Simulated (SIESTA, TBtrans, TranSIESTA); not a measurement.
# Green-function transport: 11 atomic layers of Ge(001), Ge-terminated, between Pd(100) leads (relaxed at zero bias, lead layers held), part 2 of 4

Which level of theory is enough for the transmission of 11 atomic layers of Ge(001), Ge-terminated, between Pd(100) leads (relaxed at zero bias, lead layers held)? The current runs along the third cell vector; the first and last atoms are layers of the leads.

SIESTA 5.4.2, TranSIESTA 5.4.2 and TBtrans 5.4.2; PBE, numerical atomic orbitals (DZP), PseudoDojo norm-conserving files converted to PSML; other levels are named step by step (the session's first sound run).

So far. Step 2 (Relaxing the channel): The path lists 6 of the run's 7 geometries; the energy of the last one is missing from the table. From the first geometry to the last the energy changes by -0.513 eV. Step 3 (The electrode): SIESTA lists orbital radii in bohr. The longest on the lead's atoms, 7.50 bohr, is 3.97 Å, so two such orbitals overlap up to 7.94 Å; the nearest atoms of layers two apart are 10.05 Å apart. The projectors of the pseudopotentials let the Hamiltonian reach a little farther than the overlap.

In doubt: a PseudoDojo file used here is known to give poor structures and forces, which bears on pressures, cells, forces and phonons.

## (4) The junction at zero bias

This step: PBE, numerical atomic orbitals (DZP), PseudoDojo norm-conserving files converted to PSML; open system by non-equilibrium Green functions (TranSIESTA 5.4.2).

System of this step: 11 atomic layers of Ge(001), Ge-terminated, between Pd(100) leads as built, then relaxed. The cell holds 37 atoms: 26 Pd and 11 Ge. Cell: a = 3.940 Å, b = 3.940 Å, c = 42.067 Å, α = 90.0°, β = 90.0°, γ = 90.0°. Regions: left electrode layer, 8 atoms (8 Pd); scattering region, 21 atoms (10 Pd and 11 Ge); right electrode layer, 8 atoms (8 Pd). The structure's axis is c.

The scattering region is made self-consistent with the leads attached; the density comes from a contour in the complex plane, and the charge is free to flow in or out.

Input file DEV.fdf:

```
SystemLabel DEV
NumberOfAtoms 37
NumberOfSpecies 2
%block ChemicalSpeciesLabel
  1 46 Pd
  2 32 Ge
%endblock ChemicalSpeciesLabel
LatticeConstant 1.0 Ang
%block LatticeVectors
  3.940000 0.000000 0.000000
  0.000000 3.940000 0.000000
  0.000000 0.000000 42.067438
%endblock LatticeVectors
AtomicCoordinatesFormat Ang
%block AtomicCoordinatesAndAtomicSpecies
  0.000000 0.000000 0.985000 1
  1.970000 1.970000 0.985000 1
  1.970000 0.000000 2.955000 1
  0.000000 1.970000 2.955000 1
  0.000000 0.000000 4.925000 1
  1.970000 1.970000 4.925000 1
  1.970000 0.000000 6.895000 1
  0.000000 1.970000 6.895000 1
  0.000000 -0.000000 8.883955 1
  1.970000 1.970000 8.860798 1
  1.970000 0.000000 10.833000 1
  0.000000 1.970000 10.911471 1
  -0.000000 0.000000 12.451842 2
  1.970000 -0.000000 14.116220 2
  1.970000 1.970000 15.603655 2
  -0.000000 1.970000 17.106105 2
  -0.000000 -0.000000 18.575736 2
  1.970000 0.000000 20.048583 2
  1.970000 1.970000 21.521584 2
  0.000000 1.970000 22.991274 2
  -0.000000 0.000000 24.494014 2
  1.970000 0.000000 25.982115 2
  1.970000 1.970000 27.645747 2
  1.970000 0.000000 29.266254 1
  -0.000000 1.970000 29.187688 1
  0.000000 0.000000 31.239906 1
  1.970000 1.970000 31.216229 1
  1.970000 0.000000 33.196864 1
  -0.000000 1.970000 33.211734 1
  0.000000 0.000000 35.172438 1
  1.970000 1.970000 35.172438 1
  1.970000 0.000000 37.142438 1
  0.000000 1.970000 37.142438 1
  0.000000 0.000000 39.112438 1
  1.970000 1.970000 39.112438 1
  1.970000 0.000000 41.082438 1
  0.000000 1.970000 41.082438 1
%endblock AtomicCoordinatesAndAtomicSpecies
XC.Functional GGA
XC.Authors PBE
PAO.BasisSize DZP
PAO.EnergyShift 0.01 Ry
PAO.SplitNorm 0.15
Mesh.Cutoff 300 Ry
ElectronicTemperature 300 K
Spin non-polarized
MaxSCFIterations 200
SCF.MustConverge true
SCF.DM.Tolerance 0.002
SCF.H.Tolerance 0.03 eV
TS.SCF.DM.Tolerance 0.0001
TS.SCF.H.Tolerance 2.205e-04 Ry
SCF.Mixer.Method Pulay
SCF.Mixer.Weight 0.05
SCF.Mixer.History 10
WriteMullikenPop 1
%block kgrid.MonkhorstPack
  8 0 0 0.0
  0 8 0 0.0
  0 0 2 0.0
%endblock kgrid.MonkhorstPack
%block TS.Elecs
  Left
  Right
%endblock TS.Elecs
%block TS.Elec.Left
  HS ELEC.TSHS
  DM-init bulk
  chemical-potential Left
  semi-inf-direction -A3
  electrode-position 1
  bulk true
  Eta 0.0001 eV
  Out-of-core false
  tbt.Out-of-core false
%endblock TS.Elec.Left
%block TS.Elec.Right
  HS ELEC.TSHS
  DM-init bulk
  chemical-potential Right
  semi-inf-direction +A3
  electrode-position end -1
  bulk true
  Eta 0.0001 eV
  Out-of-core false
  tbt.Out-of-core false
%endblock TS.Elec.Right
%block TS.ChemPots
  Left
  Right
%endblock TS.ChemPots
%block TS.ChemPot.Left
  mu V/2
  contour.eq
    begin
      C-Left
      T-Left
    end
%endblock TS.ChemPot.Left
%block TS.Contour.C-Left
  part circle
  from -110.0 eV + V/2 to -10 kT + V/2
  points 40
  method g-legendre
%endblock TS.Contour.C-Left
%block TS.Contour.T-Left
  part tail
  from prev to inf
  points 10
  method g-fermi
%endblock TS.Contour.T-Left
%block TS.ChemPot.Right
  mu -V/2
  contour.eq
    begin
      C-Right
      T-Right
    end
%endblock TS.ChemPot.Right
%block TS.Contour.C-Right
  part circle
  from -110.0 eV - V/2 to -10 kT - V/2
  points 40
  method g-legendre
%endblock TS.Contour.C-Right
%block TS.Contour.T-Right
  part tail
  from prev to inf
  points 10
  method g-fermi
%endblock TS.Contour.T-Right
TS.Elecs.Neglect.Principal true
TS.Contours.Eq.Pole 2.5 eV
%block TS.Contours.nEq
  neq
%endblock TS.Contours.nEq
%block TS.Contour.nEq.neq
  part line
  from -|V|/2 - 5 kT to |V|/2 + 5 kT
  delta 0.02 eV
  method mid-rule
%endblock TS.Contour.nEq.neq
Diag.ParallelOverK true
SaveElectrostaticPotential true
DM.UseSaveDM true
SolutionMethod transiesta
TS.Voltage 0 eV
TS.SCF.dQ.Converge false
TS.Contours.nEq.Eta 0.005 eV
```

Run with:

```sh
OMP_NUM_THREADS=1 mpirun -n 4 siesta DEV.fdf > dzp.scf0.out
```

Log:

```text
[set-up: chosen lines alone; mixer, timer, moment and ruler lines and repeats of a warning are left out throughout]
                           *  WELCOME TO SIESTA  *
reinit: Reading from file DEV.fdf
reinit: System Label: DEV
Semicore shell(s) with  8 electrons included in the valence for Pd
Semicore shell(s) with 10 electrons included in the valence for Ge
# WARNING: This information might be incomplete!
siesta: System type = bulk
initatomlists: Number of atoms, orbitals, and projectors:     37   692   666
redata: Spin configuration                          = none
redata: Mesh Cutoff                                 =   300.0000 Ry
redata: Max. number of SCF Iter                     =      200
Total number of electrons:   622.000000
siesta: k-grid: Number of k-points = 77
Electrode: Left has very few k-points in the semi-infinite direction, at least 20 is recommended.
ts: Voltage                                         =    0.0000 Volts
ts: Electronic temperature                          =  300.000000 K
ts: Solution method                                 =    BTD
ts:           >> Electrodes <<
ts: >> Left
ts:   Semi-infinite direction for electrode         = negative wrt. E3
ts:   Chemical shift                                =    0.000000 eV
ts:   Electronic temperature                        =  300.000000 K
ts:   Bulk H, S in electrode region                 =    T
ts: >> Right
ts:   Semi-infinite direction for electrode         = positive wrt. E3
ts:   Chemical shift                                =    0.000000 eV
ts:   Electronic temperature                        =  300.000000 K
ts:   Bulk H, S in electrode region                 =    T
ts:            >> Residual contour <<
ts:    Number of poles                              =   16
ts:          >> Equilibrium contour <<
 Left principal cell is perfect!
 Right principal cell is perfect!
Attempting to read DM, EDM from TSDE file... Failed...
Attempting to read DM from file... Failed...
transiesta: Initialization run using siesta
InitMesh: MESH = 48 x 48 x 450 = 1036800
InitMesh: Mesh cutoff (required, used) =   300.000   316.253 Ry
[...]
iscf     Eharris(eV)        E_KS(eV)     FreeEng(eV)     dDmax    Ef(eV) dHmax(eV)
   scf:    1  -121711.740963  -122309.503457  -122309.624432  0.962595 -4.767088209.968482
   scf:    2    32950.124577   -72836.164549   -72836.240177  1.160410 -7.005329**********
   scf:    3  -118954.783922  -122274.681830  -122274.778626  1.124511 -4.285646142.448530
   scf:    4  -122556.343336  -122518.316336  -122518.437598  0.196211 -4.887389 76.350379
   scf:    5  -122508.254370  -122522.115318  -122522.236324  0.027776 -4.892024 77.397670
   scf:    6  -122558.900369  -122545.664390  -122545.785148  0.053126 -5.080804 40.572810
   scf:    7  -122552.678119  -122549.812384  -122549.931987  0.027440 -5.123889 29.567656
   scf:    8  -122550.938634  -122550.561782  -122550.681876  0.011397 -5.157259 28.909780
   scf:    9  -122549.412175  -122551.226155  -122551.352120  0.059714 -5.461474 25.748295
   scf:   10  -122554.749339  -122553.785676  -122553.912216  0.028027 -5.565446 12.766054
   scf:   11  -122537.073673  -122551.418197  -122551.542115  0.054746 -5.722261 20.986871
   scf:   12  -122557.036378  -122554.896888  -122555.021921  0.012015 -5.711758  9.695935
   scf:   13  -122555.728447  -122555.789620  -122555.915753  0.011483 -5.691706  0.782097
   scf:   14  -122555.744051  -122555.786901  -122555.913588  0.011222 -5.685848  1.710474
   scf:   15  -122555.814118  -122555.815303  -122555.943166  0.012741 -5.692718  0.544825
   scf:   16  -122555.818785  -122555.818181  -122555.946771  0.008661 -5.689556  0.175154
   scf:   17  -122555.818009  -122555.818417  -122555.947142  0.001374 -5.686028  0.115870
   scf:   18  -122555.818314  -122555.818506  -122555.947306  0.000758 -5.687737  0.143363
   scf:   19  -122555.818737  -122555.818726  -122555.947630  0.000763 -5.688487  0.032385
   scf:   20  -122555.818700  -122555.818741  -122555.947668  0.000219 -5.688425  0.078742
   scf:   21  -122555.818753  -122555.818767  -122555.947759  0.000423 -5.689033  0.020082
SCF Convergence by DM+H criterion
max |DM_out - DM_in|         :     0.0004226110
max |H_out - H_in|      (eV) :     0.0200819748
SCF cycle converged after 21 iterations
[...]
*  WELCOME TO TRANSIESTA  *
[...]
transiesta: Initializing bulk DM in electrodes.
[...]
transiesta: Charge distribution, target =    622.00000
Total charge                  [Q]  :    621.98272
Device                        [D]  :    332.84886
Left                          [E1] :   142.80365
Left                 / device [C1] :     1.12840
Right                         [E2] :   142.80365
Right                / device [C2] :     1.20181
Other                         [O]  :      1.19635
Excess charge                [dQ]  : -1.72807E-02
ts-q:         D        E1        C1        E2        C2         dQ
ts-q:  1118.015   142.804 -1571.639   142.804     0.847 -0.788E+03
[...]
iscf     Eharris(eV)        E_KS(eV)     FreeEng(eV)     dDmax    Ef(eV) dHmax(eV)
ts-scf:    1 31041181.265000 10996805.513887 10996805.513887833.732882 -5.689033**********
[... further lines left out ...]
ts-q:     0.043   142.804    -0.078   142.804    -0.041 -0.335E+03
ts-scf:    5   102767.611023   102831.730158   102831.730158  1.544493 -5.689033**********
ts-q:     0.046   142.804    -0.079   142.804    -0.047 -0.335E+03
ts-scf:    6   102833.242048   102826.825064   102826.825064  0.172957 -5.689033**********
ts-q:     0.035   142.804    -0.050   142.804    -0.049 -0.335E+03
ts-scf:    7   102830.203808   102855.125158   102855.125158  0.530132 -5.689033**********
mix: Pulay -- inversion failed, > SVD [rank/size] 4 / 6
ts-q:     0.040   142.804    -0.062   142.804    -0.048 -0.335E+03
ts-scf:    8   102853.525875   102843.726777   102843.726777  0.223439 -5.689033162.090761
ts-q:     0.040   142.804    -0.063   142.804    -0.048 -0.335E+03
ts-scf:    9   102843.559741   102842.394830   102842.394830  0.024153 -5.689033 20.338588
ts-q:     0.040   142.804    -0.063   142.804    -0.048 -0.335E+03
ts-scf:   10   102842.383125   102842.291042   102842.291042  0.001867 -5.689033  9.264436
ts-q:     0.040   142.804    -0.063   142.804    -0.048 -0.335E+03
ts-scf:   11   102842.289926   102842.283718   102842.283718  0.000131 -5.689033  8.046160
ts-q:     0.041   142.804    -0.066   142.804    -0.048 -0.335E+03
ts-scf:   12   102842.062100   102839.958475   102839.958475  0.041391 -5.689033218.552574
ts-q:     0.041   142.804    -0.065   142.804    -0.048 -0.335E+03
ts-scf:   13   102840.019288   102840.635885   102840.635885  0.012113 -5.689033154.278211
ts-q:     0.040   142.804    -0.063   142.804    -0.048 -0.335E+03
ts-scf:   14   102840.809558   102842.261243   102842.261243  0.029202 -5.689033  5.374208
ts-q:     0.040   142.804    -0.063   142.804    -0.048 -0.335E+03
ts-scf:   15   102842.242703   102842.293125   102842.293125  0.000747 -5.689033  0.150443
ts-q:     0.040   142.804    -0.063   142.804    -0.048 -0.335E+03
ts-scf:   16   102842.293873   102842.293340   102842.293340  0.000042 -5.689033  0.001775
SCF Convergence by DM+H criterion
max |DM_out - DM_in|         :     0.0000422905
max |H_out - H_in|      (eV) :     0.0017751351
     Q(TS) - Q(dev)          :  -335.2673928299
SCF cycle converged after 16 iterations
[...]
siesta: E_KS(eV) =           123128.7929
[...]
transiesta: Charge distribution, target =    622.00000
Total charge                  [Q]  :    286.73261
Device                        [D]  :      0.04028
Left                          [E1] :   142.80365
Left                 / device [C1] :    -0.06338
Right                         [E2] :   142.80365
Right                / device [C2] :    -0.04794
Other                         [O]  :      1.19635
Excess charge                [dQ]  : -3.35267E+02
[...]
siesta: Final energy (eV):
siesta:  Band Struct. = -281487.773160
siesta:       Kinetic =   19740.629024
siesta:       Hartree =-1480691.470151
siesta:         Edftu =       0.000000
siesta:       Eso     =       0.000000
siesta:    Ext. field =       0.000000
siesta:         Exch. =  -13229.103656
siesta:         Corr. =    -704.180341
siesta:     Bulk bias =       0.000000
siesta:   Exch.-corr. =  -13933.283997
siesta:  Ion-electron = 1506638.314588
siesta:       Ion-ion =   91374.603455
siesta:       Ekinion =       0.000000
siesta: D3 dispersion =       0.000000
siesta:         Total =  123128.792918
ts:         E-dN  =       0.000000
ts:     Band Stru =     146.976284
ts:       Kinetic =       0.976885
ts:      Ion-elec = 1506091.467148
ts:         Total =  102842.293340
siesta:         Fermi =      -5.689033
[...]
WARNING: BASIS_ENTHALPY and BASIS_HARRIS_ENTHALPY files are deprecated. They will be removed in future releases.
[...]
Job completed
Job completed
```

Elapsed: 33 min, on 4 MPI ranks of Arm Neoverse V1, shared host; peak memory 1.7 GiB.

The run finished; it serves as a test, and its numbers are not taken as the result.

The cycle met its tolerances with 335 electrons missing, so this case is not a sound solution and its transmission is not used. The charge balance is the check that shows it.

## (5) Self-consistent junction, 0 V, case periodic cell

This step: PBE, numerical atomic orbitals (DZP), PseudoDojo norm-conserving files converted to PSML; periodic run of the junction (SIESTA 5.4.2).

Changed here: periodic cell. A periodic run needs no contour and no self-energies in its cycle; at zero bias it agrees with the open one where the leads screen well.

DEV.fdf, as its differences from that of step 4:

```diff
@@ -63,6 +63,4 @@
 SCF.MustConverge true
-SCF.DM.Tolerance 0.002
-SCF.H.Tolerance 0.03 eV
-TS.SCF.DM.Tolerance 0.0001
-TS.SCF.H.Tolerance 2.205e-04 Ry
+SCF.DM.Tolerance 0.0001
+SCF.H.Tolerance 0.001 eV
 SCF.Mixer.Method Pulay
@@ -160,5 +158,3 @@
 DM.UseSaveDM true
-SolutionMethod transiesta
-TS.Voltage 0 eV
-TS.SCF.dQ.Converge false
-TS.Contours.nEq.Eta 0.005 eV
+SolutionMethod diagon
+TS.HS.Save true
```

Run with:

```sh
OMP_NUM_THREADS=1 mpirun -n 4 siesta DEV.fdf > periodic.scf0.out
```

Log:

```text
[...]
initatomlists: Number of atoms, orbitals, and projectors:     37   692   666
siesta: k-grid: Number of k-points = 77
Attempting to read DM from file... Failed...
InitMesh: MESH = 48 x 48 x 450 = 1036800
[...]
iscf     Eharris(eV)        E_KS(eV)     FreeEng(eV)     dDmax    Ef(eV) dHmax(eV)
[...]
scf:   30  -122555.818714  -122555.818722  -122555.947839  0.000070 -4.878162  0.001732
   scf:   31  -122555.818716  -122555.818719  -122555.947840  0.000036 -4.878130  0.001291
   scf:   32  -122555.818715  -122555.818717  -122555.947840  0.000043 -4.878103  0.001041
   scf:   33  -122555.818718  -122555.818718  -122555.947840  0.000037 -4.878079  0.000958
[...]
SCF Convergence by DM+H criterion
max |DM_out - DM_in|         :     0.0000369692
max |H_out - H_in|      (eV) :     0.0009577887
SCF cycle converged after 33 iterations
siesta:         Total = -122555.818718
siesta:         Fermi =      -4.878079
Job completed
```

The job ended after 16 min (4 MPI ranks; peak memory 1.7 GiB).

Counted from each run's Fermi level, the end layer's on-site energies lie 0.011 eV from those of the bulk electrode, a small step on average.

(Part 2 of 4 ends here.)

[Logs are printed without paths, hosts, clocks, repeated set-up lines and the standing remarks that a program may print on its own settings, such as how far it seeks lower states.]

[Hosts, paths, dates, database ids (printed as entryN), source tags and the programs' standing remarks are cut or masked in the printed files.]

[The hand estimate by Mott's formula is printed only where it lies within 25 % of the full integral.]
